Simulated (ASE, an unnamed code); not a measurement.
# A ladder of settings on void in CeO2 (87 atoms)

Aim: see how far forces, energy and pressure of void in CeO2 (87 atoms) move when the settings change, and what each change costs. A setting counts as converged where the r.m.s. difference of forces stays under 1 % of the r.m.s. force.

Method: Kohn-Sham DFT, PBE, PAW (set soft_2), plane waves, in the unnamed code.

## 1. The starting structure

The cell holds 87 atoms: 29 Ce and 58 O. Its edges and angles: a = 10.822 Å, b = 10.822 Å, c = 10.822 Å, α = 90.0°, β = 90.0°, γ = 90.0°. It derives from CeO2 (fluorite-type), repeated 2×2×2. Fluorite-type CeO2 (a = 5.411 Å), 2 x 2 x 2 conventional cells, the 3 Ce, 6 O nearest the centre removed; not relaxed, displaced by a Gaussian of 0.02 Å. Nearest the centre at fractional (0.533, 0.518, 0.506): O23 at 2.65 Å, O3 at 2.72 Å, Ce75 at 3.62 Å, Ce81 at 3.68 Å, Ce66 at 3.74 Å, Ce72 at 3.74 Å, Ce61 at 3.95 Å, Ce44 at 3.96 Å.

What the set-up can't give: The main run has no spin polarisation, so moments on Ce can't form in it, and no Hubbard term. The Brillouin zone is sampled at Γ only, in a cell whose shortest periodic width is 11 Å. The levels lack spin–orbit coupling, which is large for the heavy elements here.

## 2. Plane-wave single point

The first run fixes the reference, at a cutoff of 420 eV.

input.yaml reads:

```yaml
crystal:
  lattice:
    - [10.822, 0.0, 0.0]
    - [0.0, 10.822, 0.0]
    - [0.0, 0.0, 10.822]
  atoms:
    - { symbol: Ce, position: [0.99853, 0.99892, 0.00189] }
    - { symbol: O, position: [0.12576, 0.12214, 0.12541] }
    - { symbol: O, position: [0.3732, 0.37435, 0.37479] }
    - { symbol: Ce, position: [0.00639, 0.24975, 0.24714] }
    - { symbol: O, position: [0.12955, 0.37459, 0.37666] }
    - { symbol: O, position: [0.37113, 0.12246, 0.12517] }
    - { symbol: Ce, position: [0.2509, 0.99836, 0.2514] }
    - { symbol: O, position: [0.37719, 0.12707, 0.37342] }
    - { symbol: O, position: [0.12041, 0.37789, 0.12047] }
    - { symbol: Ce, position: [0.24746, 0.24891, 0.00195] }
    - { symbol: O, position: [0.37632, 0.37166, 0.12674] }
    - { symbol: O, position: [0.1225, 0.1221, 0.3736] }
    - { symbol: Ce, position: [0.00304, 0.99939, 0.50181] }
    - { symbol: O, position: [0.12546, 0.1256, 0.62703] }
    - { symbol: O, position: [0.37372, 0.37346, 0.87582] }
    - { symbol: Ce, position: [0.00203, 0.25025, 0.74946] }
    - { symbol: O, position: [0.12418, 0.37439, 0.87508] }
    - { symbol: O, position: [0.37341, 0.12316, 0.62492] }
    - { symbol: Ce, position: [0.25027, 0.00205, 0.75481] }
    - { symbol: O, position: [0.37472, 0.12548, 0.87573] }
    - { symbol: O, position: [0.12535, 0.37815, 0.62573] }
    - { symbol: Ce, position: [0.24833, 0.25255, 0.5013] }
    - { symbol: O, position: [0.37689, 0.37489, 0.62917] }
    - { symbol: O, position: [0.12538, 0.12537, 0.87603] }
    - { symbol: Ce, position: [0.00063, 0.50008, 0.99757] }
    - { symbol: O, position: [0.12539, 0.62469, 0.12813] }
    - { symbol: O, position: [0.37523, 0.87485, 0.37363] }
    - { symbol: Ce, position: [0.00461, 0.75151, 0.2516] }
    - { symbol: O, position: [0.12475, 0.87217, 0.37733] }
    - { symbol: O, position: [0.3749, 0.62455, 0.12393] }
    - { symbol: Ce, position: [0.25348, 0.49982, 0.2516] }
    - { symbol: O, position: [0.12734, 0.8748, 0.12801] }
    - { symbol: Ce, position: [0.24965, 0.7501, 0.0005] }
    - { symbol: O, position: [0.37702, 0.87522, 0.12913] }
    - { symbol: O, position: [0.13019, 0.62485, 0.37942] }
    - { symbol: Ce, position: [0.99955, 0.49951, 0.49927] }
    - { symbol: O, position: [0.12723, 0.62462, 0.62287] }
    - { symbol: O, position: [0.37219, 0.87569, 0.87433] }
    - { symbol: Ce, position: [0.00027, 0.74766, 0.74786] }
    - { symbol: O, position: [0.12597, 0.87209, 0.87359] }
    - { symbol: Ce, position: [0.249, 0.5017, 0.74921] }
    - { symbol: O, position: [0.37343, 0.62594, 0.87501] }
    - { symbol: O, position: [0.12744, 0.87359, 0.62716] }
    - { symbol: Ce, position: [0.25186, 0.75107, 0.4975] }
    - { symbol: O, position: [0.3755, 0.87667, 0.62378] }
    - { symbol: O, position: [0.12583, 0.62417, 0.87576] }
    - { symbol: Ce, position: [0.50054, 0.00236, 0.99888] }
    - { symbol: O, position: [0.62753, 0.12615, 0.12611] }
    - { symbol: O, position: [0.87735, 0.37414, 0.37293] }
    - { symbol: Ce, position: [0.49939, 0.24962, 0.24985] }
    - { symbol: O, position: [0.87359, 0.12124, 0.12457] }
    - { symbol: Ce, position: [0.75066, 0.00171, 0.25107] }
    - { symbol: O, position: [0.87193, 0.12591, 0.37189] }
    - { symbol: O, position: [0.62295, 0.37304, 0.12546] }
    - { symbol: Ce, position: [0.75018, 0.25051, 0.99797] }
    - { symbol: O, position: [0.87238, 0.37483, 0.12506] }
    - { symbol: O, position: [0.6251, 0.1262, 0.37382] }
    - { symbol: Ce, position: [0.4987, 0.0008, 0.49878] }
    - { symbol: O, position: [0.62569, 0.12526, 0.62537] }
    - { symbol: O, position: [0.87722, 0.37501, 0.87542] }
    - { symbol: Ce, position: [0.49888, 0.24765, 0.74852] }
    - { symbol: O, position: [0.62607, 0.37301, 0.871] }
    - { symbol: O, position: [0.87326, 0.12879, 0.62423] }
    - { symbol: Ce, position: [0.74971, 0.99612, 0.75505] }
    - { symbol: O, position: [0.87426, 0.12232, 0.87524] }
    - { symbol: Ce, position: [0.7485, 0.24802, 0.50014] }
    - { symbol: O, position: [0.8737, 0.37523, 0.62361] }
    - { symbol: O, position: [0.62468, 0.12456, 0.87758] }
    - { symbol: Ce, position: [0.5013, 0.49955, 0.9995] }
    - { symbol: O, position: [0.62351, 0.62521, 0.12846] }
    - { symbol: O, position: [0.87685, 0.87513, 0.37239] }
    - { symbol: Ce, position: [0.49901, 0.74864, 0.25091] }
    - { symbol: O, position: [0.62675, 0.87663, 0.37624] }
    - { symbol: O, position: [0.87558, 0.62568, 0.12153] }
    - { symbol: Ce, position: [0.74854, 0.5044, 0.25031] }
    - { symbol: O, position: [0.87598, 0.6242, 0.3763] }
    - { symbol: O, position: [0.62333, 0.87485, 0.12516] }
    - { symbol: Ce, position: [0.74591, 0.74859, 0.99783] }
    - { symbol: O, position: [0.87621, 0.87401, 0.12861] }
    - { symbol: O, position: [0.87399, 0.87732, 0.87526] }
    - { symbol: Ce, position: [0.49667, 0.75113, 0.75093] }
    - { symbol: O, position: [0.62375, 0.87476, 0.87391] }
    - { symbol: O, position: [0.87901, 0.62176, 0.62588] }
    - { symbol: O, position: [0.87465, 0.62453, 0.87582] }
    - { symbol: O, position: [0.62649, 0.87403, 0.62332] }
    - { symbol: O, position: [0.87689, 0.87518, 0.62613] }
    - { symbol: O, position: [0.62234, 0.6263, 0.87567] }
kpoints:
  mp_grid: { grid: [1, 1, 1] }
hamiltonian:
  xc: pbe
scf:
  occupations: { method: fermi_dirac, width: 0.05 }
output:
  forces: true
  stress: true
  populations: true
  dos:
    method: { smearing: { sigma: 0.1 } }
    de: 0.1
    projected: { site_lists: { Ce: [Ce], O: [O] } }
  eigenvalues: true
  write_density: true
  write_potential: true
  volumetric_format: npy
```

Command:

```
> dft run input.yaml --threads 4 --pin off --max-ram 8192MiB --backend cpu --events-out ev --progress --plain --runs-dir out
```

Numbers of over 12 decimals in the logs are rounded to 6 here.

What it wrote:

```text
Ce: projections on atomic orbitals take those of the free atom [Kr 4d10] 4f1 5s2 5p6 5d1 6s2, of charge +0.00 (hamiltonian.pseudopotentials.projection_atoms); the dataset's partial waves leave at most 1.4e-5 of an orbital's norm unspanned inside its sphere
band count auto-derived: 596 (N_el = 696.0; filled up to band 348; 435 by the electrons, moments and atoms)
Engine: dft, aarch64-unknown-linux-gnu
Pseudopotentials: kind: paw
Pseudopotential: Ce, paw, valence charge 12, recommended cutoff 420 eV (normal), Ce.paw
Pseudopotential: O, paw, valence charge 6, recommended cutoff 420 eV (normal), O.paw
[... 5 lines on functional and potentials left out ...]
Crystal: 87 atoms, lattice volume = 1267.426 Å³
Basis set: ecut = 420 eV, 24837 PW (Γ), exchange–correlation on 150×150×150 points (8 copies of the dense FFT grid, shifted against one another)
Bands: 596, of which v1, the nominal top of the filled ones, is band 348 counted from 1 (347 counted from 0)
Symmetry: 1 space group operations
Space group: P1 (ITA 1), of the structure as read, at distance tolerance 1.1e-4 Å
k-points: 1
[... 5 lines on functional and potentials left out ...]
Initial density: superposition of atomic densities (neutral atoms: chi_scale 0, normalization atom), corrected by the library's trained network
Initial wavefunctions: pseudopotential atomic-orbital guess
Functional: x = pbe(κ = 0.804, μ = 0.219515), c = pbe(β = 0.066725)
SCF iter   1: F=—  HF=-223740.098297 eV  |F-HF|=—  |Δ(HF+E_count)|=         —  Δρ=1.33e-2  dr2=5.94e0  ethr=1.77e-3  ⟨swp⟩=6.0  Hψ=2500  notcnv=0  defer=2
preconditioner: auto → Resta (q_TF=auto, 2.469 Å⁻¹)  ε∞=6.9  [insulator: Δε(μ)=0.425 eV  Ē_g=10.873 eV  σ=0.050 eV  W_gap=0.97  n_scr=340 (ndim 8)  ℏωp=26.3 eV  f_vac=0.081  D(μ)=1.38/eV (n_scr^D=0)  ε∞_Penn≈6.9]
SCF iter   2: F=—  HF=-223747.358664 eV  |F-HF|=—  |Δ(HF+E_count)|=    7.26e0  Δρ=2.00e-1  dr2=9.37e2  ethr=8.54e-4  ⟨swp⟩=3.0  Hψ=1407  notcnv=0  defer=56  recentre
preconditioner: auto → LDOS  [metal: Δε(μ)=0.035 eV  Ē_g=10.821 eV  σ=0.050 eV  W_gap=0.17  n_scr=340 (ndim 8)  ℏωp=26.3 eV  f_vac=0.083  D(μ)=62.50/eV (n_scr^D=586)  β→1.0]
SCF iter   3: F=—  HF=-223740.035072 eV  |F-HF|=—  |Δ(HF+E_count)|=    7.32e0  Δρ=1.22e-2  dr2=5.14e0  ethr=8.54e-4  ⟨swp⟩=5.0  Hψ=2725  notcnv=0  defer=60
SCF iter   4: F=—  HF=-223739.929731 eV  |F-HF|=—  |Δ(HF+E_count)|=   1.05e-1  Δρ=9.75e-3  dr2=3.32e0  ethr=7.39e-4  ⟨swp⟩=3.0  Hψ=715  notcnv=0  defer=51
SCF iter   5: F=—  HF=-223739.831128 eV  |F-HF|=—  |Δ(HF+E_count)|=   9.86e-2  Δρ=7.03e-3  dr2=6.88e-1  ethr=4.77e-4  ⟨swp⟩=5.0  Hψ=740  notcnv=0  defer=51
SCF iter   6: F=—  HF=-223739.898215 eV  |F-HF|=—  |Δ(HF+E_count)|=   6.71e-2  Δρ=1.44e-2  dr2=4.17e0  ethr=9.89e-5  ⟨swp⟩=2.0  Hψ=845  notcnv=0  defer=59  recentre
SCF iter   7: F=—  HF=-223739.866459 eV  |F-HF|=—  |Δ(HF+E_count)|=   3.18e-2  Δρ=8.58e-3  dr2=1.30e0  ethr=9.89e-5  ⟨swp⟩=6.0  Hψ=742  notcnv=0  defer=59
SCF iter   8: F=—  HF=-223739.893648 eV  |F-HF|=—  |Δ(HF+E_count)|=   2.72e-2  Δρ=9.26e-3  dr2=1.44e0  ethr=9.89e-5  ⟨swp⟩=7.0  Hψ=1107  notcnv=0  defer=59
SCF iter   9: F=—  HF=-223739.843118 eV  |F-HF|=—  |Δ(HF+E_count)|=   5.05e-2  Δρ=4.78e-3  dr2=3.50e-1  ethr=9.89e-5  ⟨swp⟩=2.0  Hψ=846  notcnv=0  defer=59
SCF iter  10: F=—  HF=-223739.833341 eV  |F-HF|=—  |Δ(HF+E_count)|=   9.78e-3  Δρ=3.52e-3  dr2=2.09e-1  ethr=5.03e-5  ⟨swp⟩=2.0  Hψ=693  notcnv=0  defer=59
[...]
SCF iter  20: F=—  HF=-223739.824462 eV  |F-HF|=—  |Δ(HF+E_count)|=   2.21e-5  Δρ=5.66e-5  dr2=6.16e-5  ethr=2.61e-8  ⟨swp⟩=2.0  Hψ=765  notcnv=0  defer=59
SCF iter  21: F=—  HF=-223739.821518 eV  |F-HF|=—  |Δ(HF+E_count)|=   2.94e-3  Δρ=4.05e-5  dr2=3.42e-5  ethr=8.85e-9  ⟨swp⟩=2.0  Hψ=913  notcnv=0  defer=59
SCF iter  22: F=—  HF=-223739.821518 eV  |F-HF|=—  |Δ(HF+E_count)|=   2.09e-7  Δρ=3.03e-5  dr2=2.02e-5  ethr=4.91e-9  ⟨swp⟩=2.0  Hψ=538  notcnv=0  defer=59
SCF iter  23: F=—  HF=-223739.821518 eV  |F-HF|=—  |Δ(HF+E_count)|=   1.72e-7  Δρ=2.17e-5  dr2=9.67e-6  ethr=2.90e-9  ⟨swp⟩=2.0  Hψ=857  notcnv=0  defer=59
SCF iter  24: F=—  HF=-223739.821517 eV  |F-HF|=—  |Δ(HF+E_count)|=   3.41e-7  Δρ=1.60e-5  dr2=4.82e-6  ethr=1.39e-9  ⟨swp⟩=2.0  Hψ=656  notcnv=0  defer=59
SCF iter  25: F=—  HF=-223739.821517 eV  |F-HF|=—  |Δ(HF+E_count)|=   1.63e-7  Δρ=8.61e-6  dr2=1.26e-6  ethr=6.92e-10  ⟨swp⟩=2.0  Hψ=538  notcnv=0  defer=59
SCF iter  26: F=—  HF=-223739.821517 eV  |F-HF|=—  |Δ(HF+E_count)|=   1.97e-8  Δρ=5.93e-6  dr2=6.10e-7  ethr=1.82e-10  ⟨swp⟩=2.0  Hψ=538  notcnv=0  defer=59
SCF iter  27: F=—  HF=-223739.821517 eV  |F-HF|=—  |Δ(HF+E_count)|=   6.26e-9  Δρ=4.38e-6  dr2=3.33e-7  ethr=8.76e-11  ⟨swp⟩=1.0  Hψ=537  notcnv=0  defer=59
SCF iter  28: F=—  HF=-223739.821517 eV  |F-HF|=—  |Δ(HF+E_count)|=   4.39e-9  Δρ=3.06e-6  dr2=1.81e-7  ethr=4.78e-11  ⟨swp⟩=2.0  Hψ=853  notcnv=0  defer=59
SCF iter  29: F=-223739.821517 eV  HF=-223739.821517 eV  |F-HF|=8.67e-8  |Δ(HF+E_count)|=   4.42e-9  Δρ=2.17e-6  dr2=9.57e-8  ethr=1.44e-11  ⟨swp⟩=16.0  Hψ=4511  notcnv=0
SCF 1 converged in 29 iterations: F = -223739.821517 eV  dr2 = 9.57e-8
  greatest PAW one-centre occupation: 0.988 electrons in one spin orbital (limit 2), on the Ce atom at site 6 (counted from 0), in its partial waves of l = 0
SCF converged after 29 iterations
Free energy (F): -223739.821517 eV
Harris-Foulkes:  -223739.821517 eV  (|F-HF|=8.67e-8)
Internal energy: -223739.649492 eV  (E = F + TS)
E sigma→0 (E₀):  -223739.735504 eV
Entropy (-TS):   -0.172025 eV (-1.977 meV/atom)
Fermi energy:    11.004083 eV
--- Per-component energies (eV) ---
  E_band       = -116.699900
  E_kinetic    = 21357.547021
  E_local      = -38280.574572  (includes V_loc(G=0)·N_el)
  E_nonlocal   = 1005.418306
  E_hartree    = 14786.617780
  E_xc         = -10977.695083
  E_vxc        = -12930.375547  (∫ρ·V_xc dr)
  E_paw        = -167818.355434  (= ΣΔE_a)
  E_vpaw       = -842.091535  (= ΣTr[D̂ρ^β])
  E_aug_tail   = 0.140210  (compensation charges beyond the density's cutoff)
  E_ewald      = -43812.747718
  E_smearing   = -0.172025  (= −TS)
  E_closure    = -0.000000  (closes the sum)
  Σ components = -223739.821517   (vs F -223739.821517, Δ=0.00e0)
--- Forces (eV/Å), atoms counted from 1 ---
  atom   1  Ce    -0.71839619    -0.30475127    -0.37456239
  atom   2  O      0.08505607     0.33482631     0.11221174
  atom   3  O      0.95235787     0.90421835    -0.75829587
  atom   4  Ce    -1.32893113    -0.21275868     0.09623287
  atom   5  O      0.00872485     0.03017182    -0.65019017
  atom   6  O      0.60291276     0.32976779     0.23867255
  atom   7  Ce    -0.53539415     0.48585140    -0.39181424
  atom   8  O     -0.06590500    -0.10468191    -0.06230767
  atom   9  O      1.02781079    -0.31171737     0.95015951
  atom  10  Ce    -0.04393948     0.23870013    -0.67296368
  atom  11  O     -0.15823692     0.28912948     0.21459604
  atom  12  O      0.49792303     0.26300142    -0.02778951
  atom  13  Ce    -2.40446869    -1.31670310     0.12984667
  atom  14  O      0.27898936     0.01721497    -0.15948879
[...]
atom  86  O      0.90267576     0.94185936     0.64880280
  atom  87  O     -1.46755905     0.83609557    -0.23839369
  max |Σ_I F_I| component: 2.49e-4 eV/Å
--- Stress (GPa, compression-positive) ---
        1.975480      -0.003384      -0.298015
       -0.003384       1.918630      -0.559313
       -0.298015      -0.559313       2.483801
  P = ⅓ Tr σ = 2.1260 GPa (21.260 kbar)
--- Band table (eV) ---
  k-point 0: bands = ["-23.4429", "-23.3991", "-23.2979", "-23.1885", [... 580 levels ...], "16.2402", "16.2588", "16.3833", "16.4163", "16.4415", "16.4467", "16.4978", "16.5334", "16.5783", "16.6162", "16.7180", "16.7351"]
--- Löwdin populations: 87 sites ---
  site symbol       q [e]
     0     Ce     11.0930
     1      O      6.4183
     2      O      6.4928
[...]
86      O      6.4065
  spilling = 0.002080 (of n_electrons = 696.000000)
```

Elapsed: 87 s, on 4 threads of Arm Neoverse V2, shared host; peak memory 2.2 GiB; 5.7 min of CPU time.

The run gave:

```
free energy                             : -223739.8215 eV
free energy per atom                    : -2571.7221 eV/atom
SCF cycles                              : 29
pressure                                : 2.126 GPa
r.m.s. force component                  : 1.041 eV/Å
longest force                           : 4.631 eV/Å
Fermi energy                            : 11 eV
levels partly filled by over 2 per cent : 4
spilling of the projection              : 0.00208
```

The r.m.s. force component of 1.0 eV/Å and the pressure of 2.1 GPa set the scale for the differences below.

## 3. Accuracy high

The program's preset is set to high. The cutoff stays at 420 eV, so this doesn't test the plane-wave basis.

input.yaml, the sections that differ from step 2:

```yaml
output:
  forces: true
  stress: true
  populations: intrinsic
  dos:
    method: { smearing: { sigma: 0.15 } }
    de: 0.1
    projected: { site_lists: { Ce: [Ce], O: [O] } }
  eigenvalues: true
accuracy: high
# crystal, kpoints, hamiltonian, scf: as in step 2
```

What it wrote:

```text
[...]
Crystal: 87 atoms, lattice volume = 1267.426 Å³
Basis set: ecut = 420 eV, 24837 PW (Γ), exchange–correlation on 180×180×180 points (8 copies of the dense FFT grid, shifted against one another)
Bands: 596, of which v1, the nominal top of the filled ones, is band 348 counted from 1 (347 counted from 0)
Symmetry: 1 space group operations
[...]
k-points: 1
[...]
SCF iter   1: F=—  HF=-223740.098580 eV  |F-HF|=—  |Δ(HF+E_count)|=         —  Δρ=1.33e-2  dr2=5.94e0  ethr=1.77e-3  ⟨swp⟩=6.0  Hψ=2500  notcnv=0  defer=2
[...]
SCF iter  34: F=—  HF=-223739.821517 eV  |F-HF|=—  |Δ(HF+E_count)|=  1.75e-10  Δρ=3.40e-7  dr2=2.11e-9  ethr=1.00e-12  ⟨swp⟩=1.0  Hψ=537  notcnv=0
SCF iter  35: F=-223739.821517 eV  HF=-223739.821517 eV  |F-HF|=9.60e-10  |Δ(HF+E_count)|=    0.00e0  Δρ=1.99e-7  dr2=8.04e-10  ethr=1.00e-12  ⟨swp⟩=3.0  Hψ=1512  notcnv=0
SCF 1 converged in 35 iterations: F = -223739.821517 eV  dr2 = 8.04e-10
[...]
SCF converged after 35 iterations
Free energy (F): -223739.821517 eV
[...]
Internal energy: -223739.649481 eV  (E = F + TS)
E sigma→0 (E₀):  -223739.735499 eV
Entropy (-TS):   -0.172037 eV (-1.977 meV/atom)
Fermi energy:    11.004107 eV
[...]
Σ components = -223739.821517   (vs F -223739.821517, Δ=0.00e0)
--- Forces (eV/Å), atoms counted from 1 ---
  atom   1  Ce    -0.71839085    -0.30472303    -0.37454512
  atom   2  O      0.08505022     0.33482844     0.11220881
  atom   3  O      0.95237334     0.90420813    -0.75828713
  atom   4  Ce    -1.32891403    -0.21278502     0.09620570
[...]
atom  87  O     -1.46753564     0.83608924    -0.23841438
  max |Σ_I F_I| component: 5.55e-6 eV/Å
--- Stress (GPa, compression-positive) ---
        1.975522      -0.003384      -0.298017
       -0.003384       1.918613      -0.559289
       -0.298017      -0.559289       2.483781
  P = ⅓ Tr σ = 2.1260 GPa (21.260 kbar)
--- Band table (eV) ---
[...]
--- intrinsic populations: 87 sites ---
  site symbol       q [e]
     0     Ce     11.1046
     1      O      6.4366
     2      O      6.5169
[...]
86      O      6.4256
  spilling = 0.000000 (of n_electrons = 696.000000)
```

It took 96 s on 4 threads; peak memory 2.4 GiB.

Forces differ from the reference by 0.036 meV/Å r.m.s., 0.0034 % of their size, well within a tolerance of 1 %.

## 4. Own harder PAW set (930 eV)

Another set of potentials is tried, to see how much of the result hangs on them. Both sets freeze the same number of core electrons. Besides, the cutoff goes from 420 to 930 eV.

This step: Kohn-Sham DFT, PBE, PAW (dft set), plane waves (unnamed code).

input.yaml, the sections that differ from step 3:

```yaml
hamiltonian:
  xc: pbe
  pseudopotentials: { kind: paw, source: dft }
output:
  forces: true
  stress: true
  populations: true
  dos:
    method: { smearing: { sigma: 0.08 } }
    de: 0.1
    projected: { site_lists: { Ce: [Ce], O: [O] } }
  eigenvalues: true
# crystal, kpoints, scf: as in step 3
# accuracy: removed
```

What it wrote:

```text
[...]
Crystal: 87 atoms, lattice volume = 1267.426 Å³
Basis set: ecut = 930 eV, 81433 PW (Γ), exchange–correlation on 320×320×320 points (8 copies of the dense FFT grid, shifted against one another)
Bands: 597, of which v1, the nominal top of the filled ones, is band 348 counted from 1 (347 counted from 0)
Symmetry: 1 space group operations
[...]
k-points: 1
[...]
SCF iter   1: F=—  HF=-223964.055985 eV  |F-HF|=—  |Δ(HF+E_count)|=         —  Δρ=4.42e-1  dr2=5.39e3  ethr=3.10e-3  ⟨swp⟩=7.0  Hψ=2722  notcnv=0  defer=54
[...]
SCF iter  39: F=—  HF=-223902.373770 eV  |F-HF|=—  |Δ(HF+E_count)|=   1.66e-8  Δρ=3.25e-6  dr2=2.15e-7  ethr=8.98e-11  ⟨swp⟩=2.0  Hψ=792  notcnv=0  defer=64
SCF iter  40: F=-223902.373770 eV  HF=-223902.373770 eV  |F-HF|=8.27e-8  |Δ(HF+E_count)|=   2.50e-9  Δρ=2.14e-6  dr2=8.62e-8  ethr=1.44e-11  ⟨swp⟩=21.0  Hψ=5223  notcnv=0
SCF 1 converged in 40 iterations: F = -223902.373770 eV  dr2 = 8.62e-8
[...]
SCF converged after 40 iterations
Free energy (F): -223902.373770 eV
[...]
Internal energy: -223902.201414 eV  (E = F + TS)
E sigma→0 (E₀):  -223902.287592 eV
Entropy (-TS):   -0.172355 eV (-1.981 meV/atom)
Fermi energy:    10.648505 eV
[...]
Σ components = -223902.373770   (vs F -223902.373770, Δ=0.00e0)
--- Forces (eV/Å), atoms counted from 1 ---
  atom   1  Ce    -0.71068670    -0.30469718    -0.37523261
  atom   2  O      0.08482979     0.33170473     0.11117821
  atom   3  O      0.95243506     0.90476480    -0.75549808
  atom   4  Ce    -1.33168724    -0.21111750     0.09744616
[...]
atom  87  O     -1.46448191     0.83301688    -0.24411222
  max |Σ_I F_I| component: 7.19e-5 eV/Å
--- Stress (GPa, compression-positive) ---
        2.042939      -0.005512      -0.296873
       -0.005512       1.986540      -0.559369
       -0.296873      -0.559369       2.551774
  P = ⅓ Tr σ = 2.1938 GPa (21.938 kbar)
--- Band table (eV) ---
[...]
--- Löwdin populations: 87 sites ---
  site symbol       q [e]
     0     Ce     11.0299
     1      O      6.4501
     2      O      6.5180
[...]
86      O      6.4338
  spilling = 0.002195 (of n_electrons = 696.000000)
```

Run time: 9.7 min. Hardware: 4 threads; peak memory 7.2 GiB; 38 min of CPU time.

The program notes that it cut back its work space to fit the memory limit.

Keys that differ from the reference: hamiltonian.pseudopotentials.kind = "paw" and hamiltonian.pseudopotentials.source = "dft".

Forces differ from the reference by 4.2 meV/Å r.m.s., 0.40 % of their size; the pressure by +0.068 GPa. It took 9.7 min and 40 cycles; the reference's time can't be set against it, since the two runs asked for unlike analyses.

[end of part 1 of 3]

[Logs are printed without paths, hosts, clocks, repeated set-up lines and the standing remarks that a program may print on its own settings, such as how far it seeks lower states.]

[Hosts, paths, dates, database ids (printed as entryN), source tags and the programs' standing remarks are cut or masked in the printed files.]
